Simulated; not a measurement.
## Photoemission of C(111) with Li on 50 % of the top atoms and H on the rest

Wanted: the XPS lines and the band structure of C(111) with Li on 50 % of the top atoms and H on the rest.

Program: an electronic-structure code. Level of theory: DFT, PBE, plane-wave PAW, default files, scalar-relativistic. Results are calculated unless marked as measured.

**1. Starting point**

The cell holds 32 atoms: 2 Li, 6 H and 24 C. Cell: a = 5.044 Å, b = 5.044 Å, c = 21.734 Å, α = 90.0°, β = 90.0°, γ = 60.0°. It derives from C. How the cell was made: terminated face; group: Li; share of top atoms: 0.5; rest: H; oxygen in back bonds: 0; lower face: H. Regions: ad, 4 atoms (2 Li and 2 H); L1, 4 atoms (4 C); L2, 4 atoms (4 C); L3, 4 atoms (4 C); mid, 4 atoms (4 C); rest, 12 atoms (8 C and 4 H). Vacuum lies along c.

**2. Relaxation**

Levels and vacuum steps follow bond lengths, so the atoms are relaxed first. 12 atoms are held to stand for the bulk. A dipole correction cancels the field between unlike faces.

File input.yaml:

```yaml
crystal:
  lattice:
    - [5.044499777, 0.0, 0.0]
    - [2.5222498885, 4.3686649563, 0.0]
    - [0.0, 0.0, 21.7336689229]
  atoms:
    - { symbol: Li, position: [0.0, 0.0, 0.677919084] }
    - { symbol: Li, position: [0.5, 0.0, 0.677919084] }
    - { symbol: H, position: [0.0, 0.5, 0.633287871] }
    - { symbol: H, position: [0.5, 0.5, 0.633287871] }
    - { symbol: C, position: [0.0, 0.0, 0.58635608] }
    - { symbol: C, position: [0.5, 0.0, 0.58635608] }
    - { symbol: C, position: [0.0, 0.5, 0.58635608] }
    - { symbol: C, position: [0.5, 0.5, 0.58635608] }
    - { symbol: C, position: [0.833333333, 0.333333333, 0.562666932] }
    - { symbol: C, position: [0.333333333, 0.333333333, 0.562666932] }
    - { symbol: C, position: [0.833333333, 0.833333333, 0.562666932] }
    - { symbol: C, position: [0.333333333, 0.833333333, 0.562666932] }
    - { symbol: C, position: [0.833333333, 0.333333333, 0.491599488] }
    - { symbol: C, position: [0.333333333, 0.333333333, 0.491599488] }
    - { symbol: C, position: [0.833333333, 0.833333333, 0.491599488] }
    - { symbol: C, position: [0.333333333, 0.833333333, 0.491599488] }
    - { symbol: C, position: [0.166666667, 0.166666667, 0.46791034] }
    - { symbol: C, position: [0.666666667, 0.166666667, 0.46791034] }
    - { symbol: C, position: [0.166666667, 0.666666667, 0.46791034] }
    - { symbol: C, position: [0.666666667, 0.666666667, 0.46791034] }
    - { symbol: C, position: [0.166666667, 0.166666667, 0.396842895] }
    - { symbol: C, position: [0.666666667, 0.166666667, 0.396842895] }
    - { symbol: C, position: [0.166666667, 0.666666667, 0.396842895] }
    - { symbol: C, position: [0.666666667, 0.666666667, 0.396842895] }
    - { symbol: C, position: [0.0, 0.0, 0.373153747] }
    - { symbol: C, position: [0.5, 0.0, 0.373153747] }
    - { symbol: C, position: [0.0, 0.5, 0.373153747] }
    - { symbol: C, position: [0.5, 0.5, 0.373153747] }
    - { symbol: H, position: [0.0, 0.0, 0.322080916] }
    - { symbol: H, position: [0.5, 0.0, 0.322080916] }
    - { symbol: H, position: [0.0, 0.5, 0.322080916] }
    - { symbol: H, position: [0.5, 0.5, 0.322080916] }
kpoints:
  mp_grid: { grid: [6, 6, 1] }
scf:
  occupations: { method: fermi_dirac, width: 0.02 }
  n_extra_bands: 23
hamiltonian:
  xc: pbe
  pseudopotentials: { kind: paw }
output:
  forces: true
  write_potential: true
  volumetric_format: []
efield:
  axis: 3
  dipole_correction: true
relax:
  f_tol: 0.03
  max_steps: 70
  constraints: [{ sites: [20, 21, 22, 23, 24, 25, 26, 27, 28, 29, 30, 31] }]
```

Started as:

```console
$ dft run input.yaml --threads 4 --pin off --max-ram 11264MiB --backend cpu --events-out ev --progress --plain --runs-dir out
```

Numbers of over 12 decimals in the logs are rounded to 6 here.

Log:

```text
scf.n_extra_bands = 23 over 54 filled bands (N_el = 108.0): the run solves 77 bands
Engine: dft, aarch64-unknown-linux-gnu
Pseudopotentials: kind: paw
Pseudopotential: Li, paw, valence charge 3, recommended cutoff 420 eV (normal), Li.paw
Pseudopotential: H, paw, valence charge 1, recommended cutoff 420 eV (normal), H.paw
Pseudopotential: C, paw, valence charge 4, recommended cutoff 420 eV (normal), C.paw
Functional definition: PBE
  parameter kappa = 0.804
  parameter beta = 0.066725
  exchange = pbe_x(kappa = kappa, mu = beta*pi^2/3)
  correlation = pbe_c(beta = beta)
Crystal: 32 atoms, lattice volume = 478.961 Å³
Basis set: ecut = 420 eV, 9439 PW (Γ), exchange–correlation on 72×72×300 points (8 copies of the dense FFT grid, shifted against one another)
Bands: 77, of which v1, the nominal top of the filled ones, is band 54 counted from 1 (53 counted from 0)
Symmetry: 4 space group operations
Space group: Pm (ITA 6), of the structure as read, at distance tolerance 7.8e-5 Å
k-points: 13 of 36 (time reversal used)
Non-local potential: Li, projectors of the file, l = 0: 3, l = 1: 2, l = 2: 1
Non-local potential: H, projectors of the file, l = 0: 2, l = 1: 1
Non-local potential: C, projectors of the file, l = 0: 2, l = 1: 2, l = 2: 1
PAW form: soft (Blöchl's): semilocal exchange-correlation on the pseudo side does not see the compensation charge
PAW one-centre angular grid: Li, 110 points (default); XC on 64 Gauss nodes
PAW one-centre angular grid: H, 110 points (default); XC on 64 Gauss nodes
PAW one-centre angular grid: C, 110 points (default); XC on 64 Gauss nodes
Initial density: superposition of atomic densities (neutral atoms: chi_scale 0, normalization atom), corrected by the library's trained network
Initial wavefunctions: pseudopotential atomic-orbital guess
Functional: x = pbe(κ = 0.804, μ = 0.219515), c = pbe(β = 0.066725)
SCF iter   1: F=—  HF=-6521.958786 eV  |F-HF|=—  |Δ(HF+E_count)|=         —  Δρ=6.61e-3  dr2=3.72e0  ethr=1.77e-3  p=-0.027 e·Å  D=-1.00e-2 V/Å  ΔV_dip=0.22 eV  dr2_dipole=7.70e-1  V_vac-E_F(+/−)=4.20/3.97 eV  ⟨swp⟩=16.0  Hψ=8227  notcnv=0  defer=118
efield: sawtooth ramp at fractional position 0.9500 (placed from the atoms, in the widest stretch of the axis that holds none; the zero of the levels goes with the place), width 0.1000; the density the first Hamiltonian is built on has a dipole p = -0.027 e·Å; the dipole correction subtracts the counter field D = -1.00e-2 V/Å, which shifts the + side's vacuum level by +0.22 eV against the − side's; the planar-averaged density in the ramp window peaks in size at 1.5e-4 e/Å³
preconditioner: auto → Resta (q_TF=auto, 2.129 Å⁻¹)  ε∞=2.5  [insulator: Δε(μ)=0.647 eV  Ē_g=14.308 eV  σ=0.020 eV  W_gap=1.00  n_scr=80 (ndim 8)  ℏωp=17.3 eV  f_vac=0.520  D(μ)=0.00/eV (n_scr^D=0)  ε∞_Penn≈2.5  vacuum switching on, ρ_ref=1.5e-2 e/Å³]
SCF iter   2: F=—  HF=-6523.612657 eV  |F-HF|=—  |Δ(HF+E_count)|=    1.65e0  Δρ=1.98e-2  dr2=3.16e1  ethr=1.77e-3  p=0.490 e·Å  D=1.85e-1 V/Å  ΔV_dip=-4.02 eV  dr2_dipole=1.52e1  V_vac-E_F(+/−)=0.61/4.63 eV  ⟨swp⟩=4.1  Hψ=1648  notcnv=0  defer=229  recentre
preconditioner: auto → LDOS  [metal: Δε(μ)=0.007 eV  Ē_g=13.167 eV  σ=0.020 eV  W_gap=0.08  n_scr=80 (ndim 8)  ℏωp=17.3 eV  f_vac=0.534  D(μ)=10.22/eV (n_scr^D=66)  β→1.0]
SCF iter   3: F=—  HF=-6521.642337 eV  |F-HF|=—  |Δ(HF+E_count)|=    1.97e0  Δρ=3.69e-3  dr2=1.16e0  ethr=1.77e-3  p=0.033 e·Å  D=1.24e-2 V/Å  ΔV_dip=-0.27 eV  dr2_dipole=1.97e-1  V_vac-E_F(+/−)=3.62/3.88 eV  ⟨swp⟩=3.7  Hψ=1639  notcnv=0  defer=182
SCF iter   4: F=—  HF=-6521.534805 eV  |F-HF|=—  |Δ(HF+E_count)|=   1.08e-1  Δρ=2.05e-3  dr2=4.62e-2  ethr=1.07e-3  p=0.107 e·Å  D=4.04e-2 V/Å  ΔV_dip=-0.88 eV  dr2_dipole=2.06e-2  V_vac-E_F(+/−)=2.87/3.75 eV  ⟨swp⟩=2.8  Hψ=1176  notcnv=0  defer=204
SCF iter   5: F=—  HF=-6521.556579 eV  |F-HF|=—  |Δ(HF+E_count)|=   2.18e-2  Δρ=1.74e-3  dr2=3.59e-1  ethr=4.28e-5  p=0.111 e·Å  D=4.19e-2 V/Å  ΔV_dip=-0.91 eV  dr2_dipole=1.70e-1  V_vac-E_F(+/−)=2.48/3.39 eV  ⟨swp⟩=4.9  Hψ=1591  notcnv=0  defer=220
SCF iter   6: F=—  HF=-6521.531483 eV  |F-HF|=—  |Δ(HF+E_count)|=   2.51e-2  Δρ=7.46e-4  dr2=6.39e-2  ethr=4.28e-5  p=0.074 e·Å  D=2.80e-2 V/Å  ΔV_dip=-0.61 eV  dr2_dipole=3.54e-2  V_vac-E_F(+/−)=2.74/3.35 eV  ⟨swp⟩=3.4  Hψ=1031  notcnv=0  defer=218
SCF iter   7: F=—  HF=-6521.526916 eV  |F-HF|=—  |Δ(HF+E_count)|=   4.57e-3  Δρ=2.48e-4  dr2=3.20e-3  ethr=4.28e-5  p=0.045 e·Å  D=1.70e-2 V/Å  ΔV_dip=-0.37 eV  dr2_dipole=1.93e-3  V_vac-E_F(+/−)=2.92/3.29 eV  ⟨swp⟩=4.0  Hψ=1029  notcnv=0  defer=218
SCF iter   8: F=—  HF=-6521.526631 eV  |F-HF|=—  |Δ(HF+E_count)|=   2.85e-4  Δρ=9.50e-5  dr2=4.46e-4  ethr=2.96e-6  p=0.039 e·Å  D=1.46e-2 V/Å  ΔV_dip=-0.32 eV  dr2_dipole=2.88e-4  V_vac-E_F(+/−)=2.96/3.27 eV  ⟨swp⟩=2.6  Hψ=1231  notcnv=0  defer=213
SCF iter   9: F=—  HF=-6521.526633 eV  |F-HF|=—  |Δ(HF+E_count)|=   2.13e-6  Δρ=7.91e-5  dr2=4.72e-4  ethr=4.13e-7  p=0.037 e·Å  D=1.39e-2 V/Å  ΔV_dip=-0.30 eV  dr2_dipole=2.38e-4  V_vac-E_F(+/−)=2.97/3.27 eV  ⟨swp⟩=2.3  Hψ=1405  notcnv=0  defer=213
SCF iter  10: F=-6521.526580 eV  HF=-6521.526591 eV  |F-HF|=1.12e-5  |Δ(HF+E_count)|=   4.19e-5  Δρ=1.57e-5  dr2=9.92e-6  ethr=2.08e-8  p=0.034 e·Å  D=1.28e-2 V/Å  ΔV_dip=-0.28 eV  dr2_dipole=3.81e-6  V_vac-E_F(+/−)=2.99/3.27 eV  ⟨swp⟩=11.0  Hψ=8537  notcnv=0
WARN: efield: at this solve's end the planar-averaged density reaches 3.31e-5 e/Å³ inside the ramp window [0.9040, 0.0960] (bound 1e-5 e/Å³); the window's nearer edge stands 4.91 Å from this solve's nearest atom along the axis. Its work functions, free energy, forces, stress, dipole, levels and responses can be off, and this figure does not tell by how much. A short vacuum, a low `basis.ecutwfc` or `basis.ecutrho_ratio` and negative occupations (`scf.occupations.method`) can put density there. See the manual's quickstart, § The vacuum guard
SCF 1 converged in 10 iterations: F = -6521.526580 eV  dr2 = 9.92e-6
  greatest PAW one-centre occupation: 1.000 electrons in one spin orbital (limit 2), on the Li atom at site 1 (counted from 0), in its partial waves of l = 0
relax step   1: F+E_penalty+E_count = -6521.52657966 eV  Δ(F+E_penalty+E_count) = +0.000e0 eV  max|allowed force component| = 4.815e0 eV/Å  Δτ_max = 0.0000 Å  (10 SCF iters, dr2 threshold 2.25e-5 eV, accepted)
Initial density: handed on by an earlier stage of this run
Initial wavefunctions: those handed on with the density
iter 1 solved again at ethr=2.47e-4 eV; its pass at ethr=3.10e-3 eV (dr2=2.66e-1 eV) is discarded
[...]
SCF iter   8: F=-6522.219675 eV  HF=-6522.219675 eV  |F-HF|=2.93e-8  |Δ(HF+E_count)|=   4.54e-7  Δρ=3.70e-6  dr2=8.56e-8  ethr=9.26e-11  p=-0.001 e·Å  D=-2.33e-4 V/Å  ΔV_dip=0.01 eV  dr2_dipole=3.54e-10  V_vac-E_F(+/−)=2.95/2.94 eV  ⟨swp⟩=8.2  Hψ=7425  notcnv=0
WARN: efield: at this solve's end the planar-averaged density reaches 2.10e-5 e/Å³ inside the ramp window [0.9040, 0.0960] (bound 1e-5 e/Å³); the window's nearer edge stands 4.91 Å from this solve's nearest atom along the axis. Its work functions, free energy, forces, stress, dipole, levels and responses can be off, and this figure does not tell by how much. A short vacuum, a low `basis.ecutwfc` or `basis.ecutrho_ratio` and negative occupations (`scf.occupations.method`) can put density there. See the manual's quickstart, § The vacuum guard
SCF 14 converged in 8 iterations: F = -6522.219675 eV  dr2 = 8.56e-8
relax step  14: F+E_penalty+E_count = -6522.21967480 eV  Δ(F+E_penalty+E_count) = -1.408e-3 eV  max|allowed force component| = 1.402e-2 eV/Å  Δτ_max = 0.0260 Å  (8 SCF iters, accepted)
NSCF: frozen V_eff on 13 k-points
the band table was solved once a step of the walk had ended and its energy, with any forces and stress, was formed, with the checks that follow a solve (7493 applications of the Hamiltonian). They found nothing against the state; the energy, forces and stress were not computed again (output.eigenvalues in the input reference)
WARN: The output density's exchange-correlation potential varies sharply where the density is thin. Do not read a vacuum level from v_tot or v_xc, or from such a field of the output density. On a cell that repeats whose density bears no net charge and no dipole along the vacuum's axis use v_es (v_loc + v_h of the components); under efield.dipole_correction with no amplitude use v_es + v_field, which holds any externa [...]
SCF converged after 8 iterations
Free energy (F): -6522.219675 eV
Harris-Foulkes:  -6522.219675 eV  (|F-HF|=2.93e-8)
Internal energy: -6522.219675 eV  (E = F + TS)
E sigma→0 (E₀):  -6522.219675 eV
Entropy (-TS):   -0.000000 eV (-0.000 meV/atom)
Fermi energy:    2.264654 eV
Dipole field:    D = -0.000250 V/Å  (p = -0.000661 e·Å, saw-weighted, corrected)
Work function:   Φ+ = 2.9475 eV   Φ− = 2.9423 eV
Levels:          The Fermi level and band energies are counted from a zero that moves with the ramp; work functions are not
Vacuum region:   at the solve's end the planar-averaged density reaches 2.10e-5 e/Å³ inside the ramp window [0.9040, 0.0960] (bound 1e-5 e/Å³)
--- Per-component energies (eV) ---
  E_band       = -847.291675
  E_kinetic    = 2331.512492
  E_local      = -80179.458000  (includes V_loc(G=0)·N_el)
  E_nonlocal   = 584.624188
  E_hartree    = 39074.131972
  E_xc         = -1241.086578
  E_vxc        = -1543.752905  (∫ρ·V_xc dr)
  E_paw        = -2426.165658  (= ΣΔE_a)
  E_vpaw       = -188.513359  (= ΣTr[D̂ρ^β])
  E_aug_tail   = -0.007855  (compensation charges beyond the density's cutoff)
  E_efield     = 0.000000  (sawtooth field / dipole correction)
  E_vefield    = -0.007289  (∫n·V_field dr)
  E_ewald      = 35334.229764
  E_smearing   = -0.000000  (= −TS)
  E_closure    = -0.000000  (closes the sum)
  Σ components = -6522.219675   (vs F -6522.219675, Δ=0.00e0)
--- Forces (eV/Å), atoms counted from 1 ---
  atom   1  Li     0.00000000    -0.00434161     0.00845301
  atom   2  Li     0.00000000    -0.00434161     0.00845301
  atom   3  H     -0.00000000    -0.00160887    -0.00329919
  atom   4  H     -0.00000000    -0.00160887    -0.00329919
  atom   5  C      0.00000000     0.00474085    -0.00273131
  atom   6  C      0.00000000     0.00474085    -0.00273131
  atom   7  C     -0.00000000    -0.00093445     0.00957942
  atom   8  C     -0.00000000    -0.00093445     0.00957942
  atom   9  C      0.00000000     0.00425977    -0.00291046
  atom  10  C      0.00000000     0.00425977    -0.00291046
  atom  11  C      0.00000000     0.00023620    -0.01401943
  atom  12  C      0.00000000     0.00023620    -0.01401943
  atom  13  C      0.00000000    -0.01005304    -0.00831530
  atom  14  C      0.00000000    -0.01005304    -0.00831530
  atom  15  C      0.00000000     0.00589158    -0.00176981
  atom  16  C      0.00000000     0.00589158    -0.00176981
  atom  17  C      0.00000000     0.00225111     0.00539413
  atom  18  C      0.00000000     0.00225111     0.00539413
  atom  19  C      0.00000000    -0.00182856     0.00700228
  atom  20  C      0.00000000    -0.00182856     0.00700228
  atom  21  C      0.00000000     0.02822351    -0.89536650
  atom  22  C      0.00000000     0.02822351    -0.89536650
  atom  23  C     -0.00000000    -0.02532746    -0.98179509
  atom  24  C     -0.00000000    -0.02532746    -0.98179509
  atom  25  C      0.00000000     0.00194628     0.82356681
  atom  26  C      0.00000000     0.00194628     0.82356681
  atom  27  C      0.00000000    -0.00312771     0.79445438
  atom  28  C      0.00000000    -0.00312771     0.79445438
  atom  29  H      0.00000000     0.00086984     0.13207495
  atom  30  H      0.00000000     0.00086984     0.13207495
  atom  31  H      0.00000000    -0.00131820     0.12951277
  atom  32  H      0.00000000    -0.00131820     0.12951277
  max |Σ_I F_I| component: 3.39e-4 eV/Å
--- Band table (eV; the first three rows and the last of 13) ---
  k-point 0: bands = [... 50 lower, 1.1750, 1.6133, 1.6272, 1.7993, 2.5069, 4.4232, 4.7026, 5.0282, ... 19 higher]
  k-point 1: bands = [... 50 lower, 0.8783, 1.3348, 1.3662, 1.8420, 2.6005, 4.5898, 4.6681, 5.1930, ... 19 higher]
  k-point 2: bands = [... 50 lower, -0.3925, 0.7095, 1.6531, 1.9067, 2.7930, 4.6015, 4.6673, 5.0820, ... 19 higher]
  k-point 12: bands = [... 50 lower, -0.4765, -0.0887, 1.7945, 1.9492, 3.0976, 3.7602, 5.0578, 5.5694, ... 19 higher]
--- Relaxed structure (14 steps of the walk, 13 accepted, 0 SCFs on fresh bases) ---
  F+E_penalty+E_count = -6522.21967480 eV   max|allowed force component| = 1.402e-2 eV/Å
  atoms:
    - { symbol: Li, position: [0.094783, -0.189565, 0.672025] }
    - { symbol: Li, position: [0.594783, -0.189565, 0.672025] }
    - { symbol: H, position: [0.0096844, 0.480631, 0.637257] }
    - { symbol: H, position: [0.509684, 0.480631, 0.637257] }
    - { symbol: C, position: [0.000189296, -0.000378592, 0.585302] }
    - { symbol: C, position: [0.500189, -0.000378592, 0.585302] }
    - { symbol: C, position: [-8.865452035766719e-6, 0.500018, 0.584952] }
    - { symbol: C, position: [0.499991, 0.500018, 0.584952] }
    - { symbol: C, position: [0.835396, 0.329207, 0.564036] }
    - { symbol: C, position: [0.335396, 0.329207, 0.564036] }
    - { symbol: C, position: [0.831740, 0.836519, 0.564354] }
    - { symbol: C, position: [0.331740, 0.836519, 0.564354] }
    - { symbol: C, position: [0.833160, 0.333679, 0.491596] }
    - { symbol: C, position: [0.333160, 0.333679, 0.491596] }
    - { symbol: C, position: [0.833441, 0.833118, 0.491221] }
    - { symbol: C, position: [0.333441, 0.833118, 0.491221] }
    - { symbol: C, position: [0.166725, 0.166550, 0.468254] }
    - { symbol: C, position: [0.666725, 0.166550, 0.468254] }
    - { symbol: C, position: [0.166591, 0.666818, 0.468113] }
    - { symbol: C, position: [0.666591, 0.666818, 0.468113] }
    - { symbol: C, position: [0.1666666665, 0.166666667, 0.396843] }
    - { symbol: C, position: [0.666667, 0.166666667, 0.396843] }
    - { symbol: C, position: [0.1666666665, 0.666666667, 0.396843] }
    - { symbol: C, position: [0.666667, 0.666666667, 0.396843] }
    - { symbol: C, position: [0.0, 0.0, 0.373154] }
    - { symbol: C, position: [0.5, 0.0, 0.373154] }
    - { symbol: C, position: [0.0, 0.5, 0.373154] }
    - { symbol: C, position: [0.5, 0.5, 0.373154] }
    - { symbol: H, position: [0.0, 0.0, 0.322081] }
    - { symbol: H, position: [0.5, 0.0, 0.322081] }
    - { symbol: H, position: [0.0, 0.5, 0.322081] }
    - { symbol: H, position: [0.5, 0.5, 0.322081] }
```

Elapsed: 2.1 min, on 4 threads of Arm Neoverse V2, shared host; peak memory 1.1 GiB; 8 min of CPU time.

Relaxation path:

```
step  energy less that of the first step (eV)  largest force component (eV/Å)
   1                                   0.0000                          4.8149
   2                                  -0.4931                          1.4382
   3                                  -0.6185                          0.1818
   4                                  -0.6213                          0.0675
   5                                  -0.6236                          0.0371
   6                                  -0.6272                          0.0461
   7                                  -0.6329                          0.0550
   8                                  -0.6408                          0.0591
   9                                  -0.6501                          0.0649
  10                                  -0.6596                          0.0701
  11                                  -0.6831                          0.0581
  12                                  -0.6917                          0.0744
  13                                  -0.6405                          0.5990
  14                                  -0.6931                          0.0140
```

Relaxation step 13 was tried and not accepted.

Forces are held to the 4 operations that the run works with; a distortion that breaks them can't arise in this run.

The atoms that moved most (Å):

```
atom     dx      dy      dz  length
 Li1  0.000  -0.828  -0.128   0.838
 Li2  0.000  -0.828  -0.128   0.838
  H3  0.000  -0.085   0.086   0.121
  H4  0.000  -0.085   0.086   0.121
 C11  0.000   0.014   0.037   0.039
 C12  0.000   0.014   0.037   0.039
  C9  0.000  -0.018   0.030   0.035
 C10  0.000  -0.018   0.030   0.035
```

The relaxed structure:

```cif
data_structure
_symmetry_space_group_name_H-M 'P 1'
_symmetry_Int_Tables_number 1
_cell_length_a 5.0445
_cell_length_b 5.0445
_cell_length_c 21.7337
_cell_angle_alpha 90.000
_cell_angle_beta 90.000
_cell_angle_gamma 60.000
_cell_volume 478.96
loop_
_atom_site_label
_atom_site_type_symbol
_atom_site_fract_x
_atom_site_fract_y
_atom_site_fract_z
_atom_site_occupancy
Li1 Li 0.09478 0.81043 0.67202 1
Li2 Li 0.59478 0.81043 0.67202 1
H3 H 0.00968 0.48063 0.63726 1
H4 H 0.50968 0.48063 0.63726 1
C5 C 0.00019 0.99962 0.58530 1
C6 C 0.50019 0.99962 0.58530 1
C7 C 0.99999 0.50002 0.58495 1
C8 C 0.49999 0.50002 0.58495 1
C9 C 0.83540 0.32921 0.56404 1
C10 C 0.33540 0.32921 0.56404 1
C11 C 0.83174 0.83652 0.56435 1
C12 C 0.33174 0.83652 0.56435 1
C13 C 0.83316 0.33368 0.49160 1
C14 C 0.33316 0.33368 0.49160 1
C15 C 0.83344 0.83312 0.49122 1
C16 C 0.33344 0.83312 0.49122 1
C17 C 0.16672 0.16655 0.46825 1
C18 C 0.66672 0.16655 0.46825 1
C19 C 0.16659 0.66682 0.46811 1
C20 C 0.66659 0.66682 0.46811 1
C21 C 0.16667 0.16667 0.39684 1
C22 C 0.66667 0.16667 0.39684 1
C23 C 0.16667 0.66667 0.39684 1
C24 C 0.66667 0.66667 0.39684 1
C25 C 0.00000 0.00000 0.37315 1
C26 C 0.50000 0.00000 0.37315 1
C27 C 0.00000 0.50000 0.37315 1
C28 C 0.50000 0.50000 0.37315 1
H29 H 0.00000 0.00000 0.32208 1
H30 H 0.50000 0.00000 0.32208 1
H31 H 0.00000 0.50000 0.32208 1
H32 H 0.50000 0.50000 0.32208 1
```

Numbers from this step:

- free energy: -6522.2197 eV
- Fermi energy: 2.265 eV
- symmetry operations: 4
- gap on the k-mesh: 0.5004 eV
- ionisation potential, upper face: 3.205 eV
- upper vacuum level less the lowest empty level (Kohn–Sham affinity): 2.704 eV
- ionisation potential, lower face: 3.201 eV

The relaxation ends 22 meV an atom lower, with a largest force component of 0.014 eV/Å on the free atoms.

[end of part 1 of 3]

[Logs are printed without paths, hosts, clocks, repeated set-up lines and the standing remarks that a program may print on its own settings, such as how far it seeks lower states.]

[Hosts, paths, dates, database ids (printed as entryN), source tags and the programs' standing remarks are cut or masked in the printed files.]

[Maps of the electrostatic potential energy from the program leave out the sawtooth potential of an applied field or a dipole correction, so their vacuum need not be flat; work functions include it.]
